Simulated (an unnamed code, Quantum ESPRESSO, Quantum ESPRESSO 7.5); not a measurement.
**1T-SbSeI, 1 layer: biaxial strain by an ASE script**

Aim: band edges, gap and stiffness of 1T-SbSeI, 1 layer under biaxial strain.

Program: Quantum ESPRESSO 7.5. Level of theory: plane-wave DFT, PBE, GBRV ultrasoft pseudopotentials (geometry by the unnamed code with PAW datasets; geometry under PBE). Results are calculated unless marked as measured.

### 1. The structure

The cell holds 3 atoms: 1 I, 1 Sb and 1 Se. Its edges and angles: a = 4.201 Å, b = 4.201 Å, c = 18.000 Å, α = 90.0°, β = 90.0°, γ = 120.0°. It derives from SbSeI. Vacuum lies along c.

This sheet is a model structure: its symmetry is held, and its stability is not tested here.

### 2. Relaxation with the unnamed code

A relaxation in the unnamed code fixes the structure of this slab for the runs on it.

The input, input.yaml:

```yaml
crystal:
  lattice:
    - [4.20075, 0.0, 0.0]
    - [-2.100375, 3.6379562149, 0.0]
    - [0.0, 0.0, 17.999515353]
  atoms:
    - { symbol: I, position: [0.6666666667, 0.3333333333, 0.4166778856] }
    - { symbol: Sb, position: [0.0, 0.0, 0.5125004046] }
    - { symbol: Se, position: [0.3333333333, 0.6666666667, 0.5833221144] }
kpoints:
  mp_grid: { grid: [6, 6, 1] }
hamiltonian:
  xc: pbe
scf:
  occupations: { method: fermi_dirac, width: 0.05 }
  convergence: { dr2_threshold: 1.0e-08 }
efield:
  axis: 3
  dipole_correction: true
  ramp_position: 0.97
  ramp_width: 0.04
relax:
  f_tol: 0.01
  cell: { fix: [c, alpha, beta] }
output:
  write_potential: true
  write_density: true
  volumetric_format: npy
```

Started as:

```sh
> dft run input.yaml --threads 4 --pin off --max-ram 8192MiB --backend cpu --events-out ev --progress --plain --runs-dir out
```

Numbers of over 12 decimals in the logs are rounded to 6 here.

What it wrote:

```text
Warning: relax.cell: scf.convergence.dr2_threshold = 1e-8 eV is looser than the 3e-10 eV advised for a relaxation that steers and ends on the stress (1e-10 eV for each atom of the cell: 3). What an SCF threshold leaves in a stress goes as its square root, and in the free energy as the threshold itself, and one threshold admits the most on a small cell: [figures from the program's tests cut] Set scf.convergence.dr2_threshold to 3e-10 eV or tighter. The threshold is an SCF's pass mark: one that does not reach it within its budget of iterations ends unconverged, or closes short of it on a stop that the run arms, and scf.convergence.dr2_threshold's page says what that costs each kind of run
Engine: dft, aarch64-unknown-linux-gnu
Pseudopotentials: kind: paw
Pseudopotential: I, paw, valence charge 17, recommended cutoff 420 eV (normal), I.paw
Pseudopotential: Sb, paw, valence charge 15, recommended cutoff 420 eV (normal), Sb.paw
Pseudopotential: Se, paw, valence charge 16, recommended cutoff 420 eV (normal), Se.paw
Functional definition: PBE
  parameter kappa = 0.804
  parameter beta = 0.066725
  exchange = pbe_x(kappa = kappa, mu = beta*pi^2/3)
  correlation = pbe_c(beta = beta)
Crystal: 3 atoms, lattice volume = 275.071 Å³
Basis set: ecut = 420 eV, 5287 PW (Γ), exchange–correlation on 60×60×250 points (8 copies of the dense FFT grid, shifted against one another)
Bands: 29, of which v1, the nominal top of the filled ones, is band 24 counted from 1 (23 counted from 0)
Symmetry: 6 space group operations
Space group: P3m1 (ITA 156), of the structure as read, at distance tolerance 6.5e-5 Å
k-points: 7 of 36 (time reversal used)
Non-local potential: I, projectors of the file, l = 0: 2, l = 1: 2, l = 2: 2, l = 3: 2
Non-local potential: Sb, projectors of the file, l = 0: 2, l = 1: 2, l = 2: 2, l = 3: 2
Non-local potential: Se, projectors of the file, l = 0: 2, l = 1: 2, l = 2: 3, l = 3: 1
PAW form: soft (Blöchl's): semilocal exchange-correlation on the pseudo side does not see the compensation charge
PAW one-centre angular grid: I, 590 points (default); XC on 64 Gauss nodes
PAW one-centre angular grid: Sb, 590 points (default); XC on 64 Gauss nodes
PAW one-centre angular grid: Se, 590 points (default); XC on 64 Gauss nodes
Initial density: superposition of atomic densities (neutral atoms: chi_scale 0, normalization atom), corrected by the library's trained network
Initial wavefunctions: pseudopotential atomic-orbital guess
Functional: x = pbe(κ = 0.804, μ = 0.219515), c = pbe(β = 0.066725)
SCF iter   1: F=—  HF=-19466.926739 eV  |F-HF|=—  |Δ(HF+E_count)|=         —  Δρ=9.82e-4  dr2=9.09e-3  ethr=1.77e-3  p=-0.034 e·Å  D=-2.21e-2 V/Å  ΔV_dip=0.40 eV  dr2_dipole=7.23e-4  V_vac-E_F(+/−)=5.22/4.82 eV  ⟨swp⟩=9.3  Hψ=1053  notcnv=0
efield: sawtooth ramp at fractional position 0.9700 (set: `efield.ramp_position`, or a place that a band, a saddle search or an elastic batch's reference lends), width 0.0400; the density the first Hamiltonian is built on has a dipole p = -0.034 e·Å; the dipole correction subtracts the counter field D = -2.21e-2 V/Å, which shifts the + side's vacuum level by +0.40 eV against the − side's; the planar-averaged density in the ramp window peaks in size at 8.0e-6 e/Å³
preconditioner: auto → Resta (q_TF=auto, 2.040 Å⁻¹)  ε∞=2.0  [insulator: Δε(μ)=0.665 eV  Ē_g=9.505 eV  σ=0.050 eV  W_gap=1.00  n_scr=52 (ndim 8)  ℏωp=9.5 eV  f_vac=0.649  D(μ)=0.00/eV (n_scr^D=0)  ε∞_Penn≈2.0  vacuum switching on, ρ_ref=6.6e-3 e/Å³]
SCF iter   2: F=—  HF=-19466.927923 eV  |F-HF|=—  |Δ(HF+E_count)|=   1.18e-3  Δρ=8.34e-4  dr2=7.80e-3  ethr=1.89e-5  p=-0.047 e·Å  D=-3.10e-2 V/Å  ΔV_dip=0.56 eV  dr2_dipole=1.38e-3  V_vac-E_F(+/−)=5.39/4.84 eV  ⟨swp⟩=3.0  Hψ=464  notcnv=0  defer=5
SCF iter   3: F=—  HF=-19466.927501 eV  |F-HF|=—  |Δ(HF+E_count)|=   4.22e-4  Δρ=4.50e-4  dr2=2.68e-3  ethr=1.63e-5  p=-0.038 e·Å  D=-2.49e-2 V/Å  ΔV_dip=0.45 eV  dr2_dipole=8.46e-4  V_vac-E_F(+/−)=5.33/4.88 eV  ⟨swp⟩=2.0  Hψ=251  notcnv=0  defer=5
SCF iter   4: F=—  HF=-19466.927528 eV  |F-HF|=—  |Δ(HF+E_count)|=   2.70e-5  Δρ=2.16e-4  dr2=1.62e-4  ethr=5.58e-6  p=-0.043 e·Å  D=-2.84e-2 V/Å  ΔV_dip=0.51 eV  dr2_dipole=1.25e-5  V_vac-E_F(+/−)=5.37/4.86 eV  ⟨swp⟩=1.7  Hψ=222  notcnv=0  defer=5
SCF iter   5: F=—  HF=-19466.927774 eV  |F-HF|=—  |Δ(HF+E_count)|=   2.46e-4  Δρ=8.76e-5  dr2=3.34e-5  ethr=3.38e-7  p=-0.045 e·Å  D=-2.94e-2 V/Å  ΔV_dip=0.53 eV  dr2_dipole=3.87e-7  V_vac-E_F(+/−)=5.40/4.87 eV  ⟨swp⟩=2.1  Hψ=272  notcnv=0  defer=5
SCF iter   6: F=—  HF=-19466.927799 eV  |F-HF|=—  |Δ(HF+E_count)|=   2.47e-5  Δρ=2.75e-5  dr2=4.06e-6  ethr=6.95e-8  p=-0.045 e·Å  D=-2.99e-2 V/Å  ΔV_dip=0.54 eV  dr2_dipole=7.00e-9  V_vac-E_F(+/−)=5.41/4.87 eV  ⟨swp⟩=2.1  Hψ=259  notcnv=0  defer=5
SCF iter   7: F=—  HF=-19466.927685 eV  |F-HF|=—  |Δ(HF+E_count)|=   1.14e-4  Δρ=5.27e-6  dr2=9.56e-8  ethr=8.46e-9  p=-0.046 e·Å  D=-3.00e-2 V/Å  ΔV_dip=0.54 eV  dr2_dipole=7.66e-10  V_vac-E_F(+/−)=5.42/4.88 eV  ⟨swp⟩=2.4  Hψ=361  notcnv=0  defer=5
SCF iter   8: F=—  HF=-19466.927685 eV  |F-HF|=—  |Δ(HF+E_count)|=   9.46e-8  Δρ=2.01e-6  dr2=2.40e-8  ethr=1.99e-10  p=-0.046 e·Å  D=-3.00e-2 V/Å  ΔV_dip=0.54 eV  dr2_dipole=5.05e-11  V_vac-E_F(+/−)=5.42/4.88 eV  ⟨swp⟩=2.0  Hψ=367  notcnv=0  defer=5
SCF iter   9: F=-19466.927685 eV  HF=-19466.927685 eV  |F-HF|=8.00e-11  |Δ(HF+E_count)|=   2.70e-8  Δρ=4.42e-7  dr2=1.30e-9  ethr=2.08e-11  p=-0.046 e·Å  D=-3.00e-2 V/Å  ΔV_dip=0.54 eV  dr2_dipole=2.32e-12  V_vac-E_F(+/−)=5.42/4.88 eV  ⟨swp⟩=9.1  Hψ=1262  notcnv=0
SCF 1 converged in 9 iterations: F = -19466.927685 eV  dr2 = 1.30e-9
  greatest PAW one-centre occupation: 1.000 electrons in one spin orbital (limit 2), on the Se atom at site 2 (counted from 0), in its partial waves of l = 2
relax step   1: F+E_penalty+E_count = -19466.92768483 eV  Δ(F+E_penalty+E_count) = +0.000e0 eV  max|allowed force component| = 2.022e0 eV/Å  Δτ_max = 0.0000 Å  P = +2.335 GPa  Ω = 275.071 Å³  fix = [c, alpha, beta]  reactions: c +2.926 GPa  (9 SCF iters, accepted)
Crystal: 3 atoms, lattice volume = 278.775 Å³
Basis set: ecut = 420 eV, 5431 PW (Γ), exchange–correlation on 60×60×250 points (8 copies of the dense FFT grid, shifted against one another)
Initial density: handed on by an earlier stage of this run
Initial wavefunctions: those handed on with the density
iter 1 solved again at ethr=4.72e-4 eV; its pass at ethr=3.10e-3 eV (dr2=2.27e-1 eV) is discarded
[...]
SCF iter   9: F=-19467.385797 eV  HF=-19467.385797 eV  |F-HF|=3.42e-10  |Δ(HF+E_count)|=   2.26e-8  Δρ=4.25e-7  dr2=5.24e-10  ethr=2.08e-11  p=-0.007 e·Å  D=-4.50e-3 V/Å  ΔV_dip=0.08 eV  dr2_dipole=7.35e-12  V_vac-E_F(+/−)=5.07/4.99 eV  ⟨swp⟩=9.0  Hψ=1195  notcnv=0
SCF 3 converged in 9 iterations: F = -19467.385797 eV  dr2 = 5.24e-10
relax step   3: F+E_penalty+E_count = -19467.38579744 eV  Δ(F+E_penalty+E_count) = -4.760e-2 eV  max|allowed force component| = 1.224e-1 eV/Å  Δτ_max = 0.1051 Å  P = -0.006 GPa  Ω = 272.662 Å³  energy of the carried Pulay correction = +1.186e-4 eV  fix = [c, alpha, beta]  reactions: c +0.077 GPa  (9 SCF iters, accepted)
[...]
relax step   4: F+E_penalty+E_count = -19467.38716724 eV  Δ(F+E_penalty+E_count) = -1.370e-3 eV  max|allowed force component| = 2.679e-2 eV/Å  Δτ_max = 0.0152 Å  P = -0.019 GPa  Ω = 271.477 Å³  energy of the carried Pulay correction = +1.773e-4 eV  fix = [c, alpha, beta]  reactions: c -0.006 GPa  (7 SCF iters, accepted)
[...]
relax step   5: F+E_penalty+E_count = -19467.38724321 eV  Δ(F+E_penalty+E_count) = -7.597e-5 eV  max|allowed force component| = 2.167e-3 eV/Å  Δτ_max = 0.0018 Å  P = -0.005 GPa  Ω = 271.169 Å³  energy of the carried Pulay correction = +1.926e-4 eV  fix = [c, alpha, beta]  reactions: c -0.003 GPa  (6 SCF iters, accepted)
Initial wavefunctions: pseudopotential atomic-orbital guess (no wavefunctions were taken with the density)
iter 1 solved again at ethr=2.89e-6 eV; its pass at ethr=3.10e-3 eV (dr2=1.39e-3 eV) is discarded
SCF iter   1: F=—  HF=-19467.387183 eV  |F-HF|=—  |Δ(HF+E_count)|=         —  Δρ=1.19e-5  dr2=1.58e-7  ethr=2.89e-6  p=-0.002 e·Å  D=-1.54e-3 V/Å  ΔV_dip=0.03 eV  dr2_dipole=4.21e-11  V_vac-E_F(+/−)=5.03/5.00 eV  ⟨swp⟩=3.0  Hψ=1524  notcnv=0
efield: sawtooth ramp at fractional position 0.9700 (set: `efield.ramp_position`, or a place that a band, a saddle search or an elastic batch's reference lends), width 0.0400; the density the first Hamiltonian is built on has a dipole p = -0.002 e·Å; the dipole correction subtracts the counter field D = -1.54e-3 V/Å, which shifts the + side's vacuum level by +0.03 eV against the − side's; the planar-averaged density in the ramp window peaks in size at 1.2e-6 e/Å³
eigensolver tolerance schedule: the retry pair's looser diagonalisation over-reported the residual by 8757.84 of it (diagonalisation noise at an unbounded share of the residual, at the tolerance the schedule requests for it); recorded, not acted on — ethr = c·dr2/N_el stays at c = 1.0e-1
preconditioner: auto → Resta (q_TF=auto, 2.044 Å⁻¹)  ε∞=2.1  [insulator: Δε(μ)=1.321 eV  Ē_g=9.027 eV  σ=0.050 eV  W_gap=1.00  n_scr=52 (ndim 8)  ℏωp=9.6 eV  f_vac=0.619  D(μ)=0.00/eV (n_scr^D=0)  ε∞_Penn≈2.1  vacuum switching on, ρ_ref=5.9e-3 e/Å³]
SCF iter   2: F=—  HF=-19467.387064 eV  |F-HF|=—  |Δ(HF+E_count)|=   1.18e-4  Δρ=9.90e-6  dr2=1.21e-7  ethr=3.30e-10  p=-0.002 e·Å  D=-1.54e-3 V/Å  ΔV_dip=0.03 eV  dr2_dipole=1.24e-12  V_vac-E_F(+/−)=5.03/5.00 eV  ⟨swp⟩=3.7  Hψ=472  notcnv=0
SCF iter   3: F=—  HF=-19467.387064 eV  |F-HF|=—  |Δ(HF+E_count)|=   5.20e-8  Δρ=6.17e-6  dr2=3.81e-8  ethr=2.51e-10  p=-0.002 e·Å  D=-1.54e-3 V/Å  ΔV_dip=0.03 eV  dr2_dipole=3.27e-10  V_vac-E_F(+/−)=5.03/5.00 eV  ⟨swp⟩=2.0  Hψ=259  notcnv=0
SCF iter   4: F=—  HF=-19467.387064 eV  |F-HF|=—  |Δ(HF+E_count)|=   7.38e-9  Δρ=1.88e-6  dr2=6.67e-8  ethr=7.93e-11  p=-0.002 e·Å  D=-1.55e-3 V/Å  ΔV_dip=0.03 eV  dr2_dipole=1.98e-8  V_vac-E_F(+/−)=5.03/5.00 eV  ⟨swp⟩=2.0  Hψ=301  notcnv=0
SCF iter   5: F=—  HF=-19467.387064 eV  |F-HF|=—  |Δ(HF+E_count)|=   4.97e-9  Δρ=1.18e-6  dr2=1.08e-8  ethr=7.93e-11  p=-0.002 e·Å  D=-1.54e-3 V/Å  ΔV_dip=0.03 eV  dr2_dipole=3.39e-9  V_vac-E_F(+/−)=5.03/5.00 eV  ⟨swp⟩=2.0  Hψ=225  notcnv=0
SCF iter   6: F=-19467.387064 eV  HF=-19467.387064 eV  |F-HF|=1.41e-9  |Δ(HF+E_count)|=   1.20e-9  Δρ=7.89e-7  dr2=1.10e-9  ethr=2.08e-11  p=-0.002 e·Å  D=-1.54e-3 V/Å  ΔV_dip=0.03 eV  dr2_dipole=6.42e-11  V_vac-E_F(+/−)=5.03/5.00 eV  ⟨swp⟩=10.7  Hψ=1250  notcnv=0
SCF 6 converged in 6 iterations: F = -19467.387064 eV  dr2 = 1.10e-9
relax step   6: F+E_penalty+E_count = -19467.38706434 eV  Δ(F+E_penalty+E_count) = +1.789e-4 eV  max|allowed force component| = 2.130e-3 eV/Å  Δτ_max = 0.0000 Å  P = -0.006 GPa  Ω = 271.169 Å³  fix = [c, alpha, beta]  reactions: c -0.004 GPa  stress off target by 6.62e-3 GPa on what of the cell is left free  SCF on the basis re-selected at this cell (its energy is not comparable with the rows above)  (6 SCF iters)
basis re-selected at this cell: Δ(F+E_penalty+E_count) = +1.789e-4 eV, ΔP = -0.000 GPa vs the last step (what re-selecting the basis moved, of the pressure what is left beyond the Pulay correction that the steps carried, after the strain that the cell walked since its last selection, with what the two solves' SCF thresholds leave and, on support functions, any second-order correction that the steps lacked; it is no m [...]
SCF converged after 6 iterations
Free energy (F): -19467.387064 eV
Harris-Foulkes:  -19467.387064 eV  (|F-HF|=1.41e-9)
Internal energy: -19467.387064 eV  (E = F + TS)
E sigma→0 (E₀):  -19467.387064 eV
Entropy (-TS):   -0.000000 eV (-0.000 meV/atom)
Fermi energy:    -0.445272 eV
Dipole field:    D = -0.001552 V/Å  (p = -0.002326 e·Å, saw-weighted, corrected)
Work function:   Φ+ = 5.0262 eV   Φ− = 4.9983 eV
Levels:          The Fermi level and band energies are counted from a zero that moves with the ramp; work functions are not
--- Per-component energies (eV) ---
  E_band       = -1347.936380
  E_kinetic    = 511.145360
  E_local      = -26318.881300  (includes V_loc(G=0)·N_el)
  E_nonlocal   = -326.092283
  E_hartree    = 12897.161760
  E_xc         = -369.568136
  E_vxc        = -321.214357  (∫ρ·V_xc dr)
  E_paw        = -11300.175014  (= ΣΔE_a)
  E_vpaw       = -687.233822  (= ΣTr[D̂ρ^β])
  E_aug_tail   = -0.000605  (compensation charges beyond the density's cutoff)
  E_efield     = 0.000002  (sawtooth field / dipole correction)
  E_vefield    = 0.015728  (∫n·V_field dr)
  E_ewald      = 5439.023153
  E_smearing   = -0.000000  (= −TS)
  E_closure    = 0.000000  (closes the sum)
  Σ components = -19467.387064   (vs F -19467.387064, Δ=0.00e0)
--- Forces (eV/Å), atoms counted from 1 ---
  atom   1  I      0.00000000     0.00000000     0.00212856
  atom   2  Sb     0.00000000     0.00000000    -0.00114582
  atom   3  Se    -0.00000000    -0.00000000    -0.00098733
  max |Σ_I F_I| component: 4.59e-6 eV/Å
--- Stress (GPa, compression-positive) ---
       -0.006615       0.000000      -0.000000
        0.000000      -0.006615      -0.000000
       -0.000000      -0.000000      -0.003589
  P = ⅓ Tr σ = -0.0056 GPa (-0.056 kbar)
--- Band table (eV; the first three rows and the last of 7) ---
  k-point 0: bands = [... 20 lower, -2.7125, -1.8668, -1.8668, -1.6927, 0.1633, 0.9644, 0.9644, 3.9473, ... 1 higher]
  k-point 1: bands = [... 20 lower, -3.0583, -2.6164, -1.9014, -1.1574, 0.5044, 1.3480, 1.4685, 4.3070, ... 1 higher]
  k-point 2: bands = [... 20 lower, -3.7273, -2.6048, -2.1013, -1.7915, 0.8585, 1.8593, 2.1475, 4.0381, ... 1 higher]
  k-point 6: bands = [... 20 lower, -4.5642, -2.7105, -2.6615, -1.5856, 1.8648, 1.8895, 2.4198, 5.9290, ... 1 higher]
--- Relaxed structure (5 steps of the walk, 5 accepted, 1 SCFs on fresh bases) ---
  F+E_penalty+E_count = -19467.38706434 eV   max|allowed force component| = 2.130e-3 eV/Å   (the final SCF, on the basis selected at the relaxed cell)
  cell:  # Å, volume = 271.1687 Å³
    - [4.170845, 0, 0]
    - [-2.085423, 3.612058, 0]
    - [0, 0, 17.999515353]
  atoms:
    - { symbol: I, position: [0.666667, 0.333333, 0.398850] }
    - { symbol: Sb, position: [0, 0, 0.516007] }
    - { symbol: Se, position: [0.333333, 0.666667, 0.597643] }
```

The job ended after 9 s (4 threads of Arm Neoverse V1, shared host; peak memory 0.59 GiB; 33 s of CPU time).

Relaxation path:

| step | energy less that of the first step (eV) | largest force component (eV/Å) | pressure (GPa) | volume (Å³) |
| --- | --- | --- | --- | --- |
| 1 | 0.0000 | 2.0224 | 2.33 | 275.07 |
| 2 | -0.4105 | 0.5204 | 0.45 | 278.77 |
| 3 | -0.4581 | 0.1224 | -0.01 | 272.66 |
| 4 | -0.4595 | 0.0268 | -0.02 | 271.48 |
| 5 | -0.4596 | 0.0022 | -0.01 | 271.17 |
| 6* | -0.4594 | 0.0021 | -0.01 | 271.17 |

Relaxation steps marked * repeat the geometry before them on a plane-wave basis chosen anew for their cell, so energy and pressure can jump there.

Forces are held to the 6 operations that the run works with; a distortion that breaks them can't arise in this run.

| cell as run | before | after | change |
| --- | --- | --- | --- |
| a (Å) | 4.201 | 4.171 | -0.7 % |
| b (Å) | 4.201 | 4.171 | -0.7 % |

The atoms that moved most (Å, along periodic axes as changes of fractional coordinates times the final cell, across vacuum about the mean position):

| atom | dx | dy | dz | length |
| --- | --- | --- | --- | --- |
| I1 | 0.000 | 0.000 | -0.321 | 0.321 |
| Se3 | 0.000 | 0.000 | 0.258 | 0.258 |
| Sb2 | 0.000 | 0.000 | 0.063 | 0.063 |

Final coordinates:

```xyz
3
Lattice="4.1708 0.0000 0.0000 -2.0854 3.6121 0.0000 0.0000 0.0000 17.9995" Properties=species:S:1:pos:R:3
I     2.0854    1.2040    7.1791
Sb    0.0000    0.0000    9.2879
Se    0.0000    2.4080   10.7573
```

Numbers from this step:

| Property | Result |
| --- | --- |
| free energy | -19467.3871 eV |
| Fermi energy | -0.4453 eV |
| gap by band count | 1.321 eV |
| symmetry operations | 6 |
| dipole along the normal | -0.002326 e·Å |
| vacuum level at the upper face over a Fermi level inside the gap | 5.026 eV |
| vacuum level at the lower face over a Fermi level inside the gap | 4.998 eV |

(Part 1 of 2 ends here.)

[Logs are printed without paths, hosts, clocks, repeated set-up lines and the standing remarks that a program may print on its own settings, such as how far it seeks lower states.]

[Hosts, paths, dates, database ids (printed as entryN), source tags and the programs' standing remarks are cut or masked in the printed files.]

[Maps of the electrostatic potential energy from the unnamed code leave out the sawtooth potential of an applied field or a dipole correction, so their vacuum need not be flat; planar profiles and work functions include it.]
